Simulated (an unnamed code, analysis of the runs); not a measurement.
# Scatterers in a linear Li chain, part 2 of 2

Which defect blocks the current most, and in which spin?

unnamed code; DFT PBE, plane waves, PAW; relaxation of a chain's period (the session's first sound run).

So far, conductance of the junction (G₀): step 5 (transmission, 13 atoms, spin collinear) 0.0207. Also absolute moment (μB): step 4 (relaxation of the scattering region, 13 atoms, spin …) 13.9.

## (7) The open system, 15 atoms, spin none

This step: DFT PBE, plane waves, PAW; transmission of a junction in a chain (unnamed code).

The transmission is computed for this geometry, without spin, unlike the transmission run before.

The input, input.yaml:

```yaml
crystal:
  lattice:
    - [7.5, 0.0, 0.0]
    - [0.0, 7.5, 0.0]
    - [0.0, 0.0, 40.6385893765]
  atoms:
    - { symbol: Li, position: [0.5, 0.5, 0.0] }
    - { symbol: Li, position: [0.5, 0.5, 0.07410234] }
    - { symbol: Li, position: [0.5, 0.5, 0.14820468] }
    - { symbol: Li, position: [0.5, 0.5, 0.22230702] }
    - { symbol: Li, position: [0.5, 0.5, 0.2926498657] }
    - { symbol: Li, position: [0.5, 0.5, 0.3657396064] }
    - { symbol: Li, position: [0.5, 0.5, 0.434194159] }
    - { symbol: Li, position: [0.5, 0.5, 0.5650687003] }
    - { symbol: Li, position: [0.5, 0.5, 0.6336828732] }
    - { symbol: Li, position: [0.5, 0.5, 0.7071127824] }
    - { symbol: Li, position: [0.5, 0.5, 0.77769298] }
    - { symbol: Li, position: [0.5, 0.5, 0.85179532] }
    - { symbol: Li, position: [0.5, 0.5, 0.92589766] }
    - { symbol: H, position: [0.5, 0.5, 0.4898893286] }
    - { symbol: H, position: [0.5, 0.5, 0.5089156078] }
kpoints:
  mp_grid: { grid: [1, 1, 3] }
scf:
  occupations: { method: fermi_dirac, width: 0.05 }
hamiltonian:
  xc: pbe
output:
  transmission:
    e_range: [-2, 2]
    de: 0.035
    kmesh: [1, 1]
    reduced_basis: true
    leads: [[12, 0]]
  dos: { projected: true, e_range: [-4, 3] }
  write_potential: true
  write_density: true
  volumetric_format: npy
```

Started as:

```bash
> dft run input.yaml --threads 4 --pin off --max-ram 8192MiB --backend cpu --events-out ev --progress --plain --runs-dir out
```

Wall time 9.6 s (4 threads of AMD EPYC 9R45, shared host); peak memory 1.5 GiB; 34 s of CPU time.

Numbers from this step:

```
energy at zero smearing                                      : -2679.7430 eV
transmission at the energy nearest the Fermi level, one spin : 0.2403
step of the lead's Hamiltonian                               : 12.5 meV
conductance of the junction                                  : 0.2399 G₀
```

The transmission, one spin by energy, zero at the Fermi level:

energy (eV), transmission, one spin and a bar:
```
    -2.00       0.00 
    -1.90       0.00 
    -1.79       0.00 
    -1.69       0.00 
    -1.58       0.00 
    -1.48       0.00 
    -1.37       0.00 
    -1.23       0.00 
    -1.12       0.00 
    -1.02       0.00 
    -0.92       0.00 
    -0.81       0.00 
    -0.70       0.07 ##
    -0.60       0.09 ##
    -0.49       0.16 ####
    -0.39       0.17 ####
    -0.28       0.19 #####
    -0.18       0.22 #####
    -0.07       0.24 ######
    -0.01       0.24 ######
     0.07       0.24 ######
     0.17       0.25 ######
     0.28       0.27 #######
     0.38       0.30 ########
     0.48       0.35 #########
     0.59       0.41 ##########
     0.69       0.46 ############
     0.80       0.52 #############
     0.91       0.59 ###############
     1.01       0.69 ##################
     1.11       0.80 #####################
     1.22       0.92 #######################
     1.32       0.96 ########################
     1.36       0.91 #######################
     1.47       0.00 
     1.57       0.00 
     1.68       0.00 
     1.78       1.17 ##############################
     1.89       0.81 #####################
     1.99       1.09 ############################
```

Open channels of the lead, one spin against energy, zero at the Fermi level:

energy (eV), open channels of the lead, one spin and a bar:
```
    -2.00       0.00 
    -1.90       0.00 
    -1.79       0.00 
    -1.69       0.00 
    -1.58       0.00 
    -1.48       0.00 
    -1.37       0.00 
    -1.23       0.00 
    -1.12       0.00 
    -1.02       0.00 
    -0.92       0.00 
    -0.81       0.00 
    -0.70       1.00 ###############
    -0.60       1.00 ###############
    -0.49       1.00 ###############
    -0.39       1.00 ###############
    -0.28       1.00 ###############
    -0.18       1.00 ###############
    -0.07       1.00 ###############
    -0.01       1.00 ###############
     0.07       1.00 ###############
     0.17       1.00 ###############
     0.28       1.00 ###############
     0.38       1.00 ###############
     0.48       1.00 ###############
     0.59       1.00 ###############
     0.69       1.00 ###############
     0.80       1.00 ###############
     0.91       1.00 ###############
     1.01       1.00 ###############
     1.11       1.00 ###############
     1.22       1.00 ###############
     1.36       1.00 ###############
     1.47       0.00 
     1.57       0.00 
     1.68       0.00 
     1.78       2.00 ##############################
     1.89       2.00 ##############################
     1.99       2.00 ##############################
```

Projected DOS an atom over height of the atomic layer and energy from the Fermi level. Layers: Li Li Li Li Li Li Li H H Li Li Li Li Li Li (hydrogen named only where alone); broadened by a Gaussian of 0.15 eV, since few k-points sample the long cell.

Ten even steps from '0' (0.00 states/eV) to '9' (1.76 states/eV), each cell a mean:
```
000000022000000
111112122121111
122112111131122
223312200221332
232421300312423
333240400404233
444351500515344
655636600663655
777679500597777
334454100145443
000000000000000
000000000000000
000000000000000
000000000000000
000000000000000
000000000000000
000000000000000
000000000000000
000000000000000
000000000000000
000000000000000
000000000000000
```
Columns: height of the atomic layer (Å) from 0 to 37.6 (not evenly spaced); rows upwards: energy from the Fermi level (eV) from -3.98 to 1.47.

The conductance is 0.240 G₀, with 1 channel a spin open in the lead. The lead's Hamiltonian steps by 12.5 meV, which the program lets pass, though it counts in the error estimate.

## (8) Landauer integrals

This step: Landauer integrals over the computed T(E), interpolated linearly between its energies (analysis of the runs above).

Conductance and thermopower are moments of T(E) over the thermal window; sliding the window along E stands for a gate that leaves T(E) rigid.

Numbers from this step:

- conductance at 300 K, interpolated from T(E): 0.2398 G₀
- thermopower at 300 K: -1.692 μV/K
- Lorenz number over L0: 0.9918

T(E) held rigid; rough near sharp steps of T(E). Table of conductance at 300 K by shift of the leads' level:

```tsv
shift of the leads' level (eV)	conductance at 300 K (G₀)
-0.85	0.00352
-0.80	0.0200
-0.70	0.0776
-0.65	0.0796
-0.60	0.0977
-0.55	0.125
-0.45	0.163
-0.40	0.172
-0.35	0.178
-0.25	0.197
-0.20	0.210
-0.15	0.221
-0.05	0.236
0.00	0.240
0.05	0.242
0.10	0.244
0.20	0.255
0.25	0.264
0.30	0.278
0.40	0.314
0.45	0.336
0.50	0.360
0.60	0.412
0.65	0.439
0.70	0.465
0.75	0.493
0.85	0.554
0.90	0.590
0.95	0.631
1.05	0.731
1.10	0.787
1.15	0.843
1.25	0.921
1.30	0.896
1.35	0.689
1.40	0.279
1.50	0.00864
1.65	0.0147
```

T(E) held rigid; rough near sharp steps of T(E). Thermopower at 300 K against shift of the leads' level:

```tsv
shift of the leads' level (eV)	thermopower at 300 K (μV/K)
-0.85	-367
-0.80	-208
-0.70	-10.9
-0.65	-19.7
-0.60	-34.4
-0.55	-30.0
-0.45	-10.3
-0.40	-6.22
-0.35	-6.08
-0.25	-8.58
-0.20	-8.32
-0.15	-6.88
-0.05	-2.95
0.00	-1.69
0.05	-1.33
0.10	-1.86
0.20	-4.68
0.25	-6.36
0.30	-7.88
0.40	-9.80
0.45	-10.1
0.50	-10.1
0.60	-9.35
0.65	-8.91
0.70	-8.58
0.75	-8.45
0.85	-8.96
0.90	-9.55
0.95	-10.2
1.05	-10.9
1.10	-10.4
1.15	-9.01
1.25	-0.208
1.30	17.1
1.35	67.1
1.40	172
1.50	477
1.65	-436
```

The two levels move by half the bias each and T(E) is held rigid. Table of current from the zero-bias T(E) by bias:

```tsv
bias (V)	current from the zero-bias T(E) (μA)
0.000	0
0.100	1.86
0.200	3.70
0.300	5.53
0.400	7.34
0.500	9.13
0.600	10.9
0.700	12.7
0.800	14.6
0.900	16.5
1.000	18.5
1.100	20.4
1.200	22.4
1.300	24.4
1.400	26.4
1.500	28.6
1.600	30.7
1.700	32.8
1.800	35.0
1.900	37.4
2.000	39.9
```

By hand, Mott's formula: S = −(π²k²T/3e) d ln T/dE, and π²k²T/3e = 7.33 μV/K × eV at 300 K. The computed T is 0.235 at -0.075 eV and 0.242 at +0.065 eV, so d ln T/dE ≈ 0.206 per eV and S ≈ -1.51 μV/K, against -1.69 from the integrals.

The thermopower is -1.69 μV/K. The Lorenz ratio is 0.99, where the Wiedemann-Franz law gives 1. Moving the level by up to 0.1 eV either way gives -4.9 to -1.3 μV/K.

## (9) A repeat with changed settings: total_charge = 1

This step: DFT PBE, plane waves, PAW; transmission of a junction in a chain; changed: total_charge = 1 (unnamed code).

System of this step: linear Li chain, two Li replaced by Re, 2 periods apart. The cell holds 13 atoms: 11 Li and 2 Re. Cell: a = 7.500 Å, b = 7.500 Å, c = 39.976 Å, α = 90.0°, β = 90.0°, γ = 90.0°. Regions: held atoms, 8 atoms (8 Li); free atoms, 5 atoms (3 Li and 2 Re). Vacuum lies along a and b. The structure's axis is c. The cell carries charge +1.

The atoms of the transmission run (two Li replaced by Re, 2 periods apart) are kept and the input is varied, to see whether the result depends on it. The ELF is not written this time.

input.yaml, the sections that differ from step 7:

```yaml
crystal:
  lattice:
    - [7.5, 0.0, 0.0]
    - [0.0, 7.5, 0.0]
    - [0.0, 0.0, 39.9763893765]
  atoms:
    - { symbol: Li, position: [0.5, 0.5, 0.0] }
    - { symbol: Li, position: [0.5, 0.5, 0.075329829] }
    - { symbol: Li, position: [0.5, 0.5, 0.150659658] }
    - { symbol: Li, position: [0.5, 0.5, 0.225989486] }
    - { symbol: Li, position: [0.5, 0.5, 0.31720409] }
    - { symbol: Re, position: [0.5, 0.5, 0.3901615863], spin: 3.34 }
    - { symbol: Li, position: [0.5, 0.5, 0.4625370111] }
    - { symbol: Re, position: [0.5, 0.5, 0.5351946342], spin: -3.22 }
    - { symbol: Li, position: [0.5, 0.5, 0.6066984383], spin: -0.06 }
    - { symbol: Li, position: [0.5, 0.5, 0.698680685] }
    - { symbol: Li, position: [0.5, 0.5, 0.774010514] }
    - { symbol: Li, position: [0.5, 0.5, 0.849340342] }
    - { symbol: Li, position: [0.5, 0.5, 0.924670171] }
magnetization:
  spin_polarized: true
kpoints:
  mp_grid: { grid: [1, 1, 4] }
total_charge: 1
# scf, hamiltonian, output: as in step 7
```

Elapsed: 2.4 min, on 4 threads; peak memory 3.1 GiB; 8.6 min of CPU time.

Numbers from this step:

```yaml
energy_at_zero_smearing: -23960.9814 eV
total_moment: 0.6544 μB
absolute_moment: 13.99 μB
transmission_at_the_energy_nearest_the_fermi_level_spin_up: 4.49e-5
transmission_at_the_energy_nearest_the_fermi_level_spin_down: 2.52e-5
step_of_the_lead_s_hamiltonian: 584.7 meV
conductance_of_the_junction: 2.98e-4 G₀
```

The transmission by energy, zero at the Fermi level:

```tsv
energy (eV)	spin up	spin down
-2.00	0	0
-1.90	0	0
-1.79	0	0
-1.69	0	0
-1.58	0	0
-1.48	0	0
-1.37	0	0
-1.23	0	0
-1.12	1.1e-13	0
-1.02	4.6e-12	0
-0.92	7.4e-11	0
-0.81	1.4e-9	0
-0.70	4.8e-8	0
-0.60	7.3e-6	0
-0.49	0.00665	0
-0.39	5.1e-4	0
-0.28	9.1e-4	0
-0.18	5.2e-5	0
-0.07	2.7e-5	7.7e-6
-0.01	4.5e-5	2.5e-5
0.07	4.9e-5	4.4e-5
0.17	1.4e-4	1.9e-4
0.28	0.00109	0.00229
0.34	0.0663	0.168
0.38	0.0285	0.0407
0.48	0.00230	0.00731
0.59	0.00243	0.0125
0.69	0.00752	0.0833
0.77	0.125	0.977
0.80	0	0.459
0.91	0	0.105
1.01	0	0.126
1.11	0	0.326
1.22	0	0.797
1.36	0	0.706
1.47	0	0.282
1.57	3.2e-9	0.167
1.68	1.6e-4	0.266
1.78	1.1e-6	0.0384
1.89	4.6e-6	0.00341
1.99	5.4e-5	4.0e-4
```

Table of open channels of the lead by energy, zero at the Fermi level:

```tsv
energy (eV)	spin up	spin down
-1.195	0	0
-0.985	1	0
-0.810	1	0
-0.600	1	0
-0.390	1	0
-0.215	1	0
-0.005	1	1
0.205	1	1
0.415	1	1
0.590	1	1
0.800	0	1
1.010	0	1
1.185	0	1
1.395	0	1
1.605	2	1
1.815	2	1
```

Site moment by atom:

```tsv
atom	site moment (μB)
Li1	-0.01
Li2	0.02
Li3	0.00
Li4	-0.06
Li5	0.10
Re6	3.37
Li7	0.00
Re8	-3.31
Li9	-0.09
Li10	0.05
Li11	0.01
Li12	-0.01
Li13	0.20
```

It took 2.4 min against 89 s for the run it varies, and the conductance is 3.0e-4 G₀ against 0.0207 G₀.

The two runs compared:

```tsv
quantity	this run	the run it varies	difference
total moment (μB)	0.65440	-0.41125	1.07
absolute moment (μB)	13.989	13.869	0.120
transmission at the energy nearest the Fermi level, spin up	4.490e-5	0.016041	-0.0160
transmission at the energy nearest the Fermi level, spin down	2.518e-5	1.039e-4	-7.9e-5
conductance of the junction (G₀)	2.981e-4	0.020678	-0.0204
```

The total moment changes sign: 0.654 μB against -0.411 μB.

## (10) Results

| Property | Result |
| --- | --- |
| conductance of the perfect wire | 1.000 G₀ |
| conductance, two Li replaced by Re, 2 periods apart | 0.0207 G₀ (one error term of 92 %, so a rough value at best) |
| conductance, HH set into the chain | 0.240 G₀ |
| thermopower, HH set into the chain | -1.69 μV/K |

**Reading.** The lowest conductance comes with two Li replaced by Re, 2 periods apart (0.0207 G₀) and the highest with HH set into the chain (0.240 G₀). With two Li replaced by Re, 2 periods apart, 2 % of the conductance of that run's own lead (1.000 G₀) is left, so it blocks most of the current. A plain interpolation of the computed T(E) gives 0.00328 G₀ for that run; the program's 0.0207 G₀ comes from its own average, which also places band edges between the computed energies. With HH set into the chain, 24 % of the conductance of that run's own lead (1.000 G₀) is left, so it blocks most of the current. Transport is coherent and elastic here: the atoms are frozen, so scattering by vibrations plays no part. With two Li replaced by Re, 2 periods apart several atoms of the wire itself moved far in the relaxation, so the changed stretch between the held leads may scatter as well as the defect. Spin-orbit coupling is left out, which matters for the bands of heavy atoms. No search over magnetic orders was made; another may lie lower. In 2 runs the program finds the step of the lead's Hamiltonian too large, so longer leads may change the transmission. One term of the program's error estimate for a conductance, of a junction or of the perfect wire, exceeds 1000 % in this session. A cell with an odd number of electrons ran without spin; a level of the scatterer near the Fermi level could split if spin were allowed. The lead's cell of one atom keeps the chain straight and evenly spaced; a zigzag or dimerised form may lie lower.

[Logs are printed without paths, hosts, clocks, repeated set-up lines and the standing remarks that a program may print on its own settings, such as how far it seeks lower states.]

[Hosts, paths, dates, database ids (printed as entryN), source tags and the programs' standing remarks are cut or masked in the printed files.]
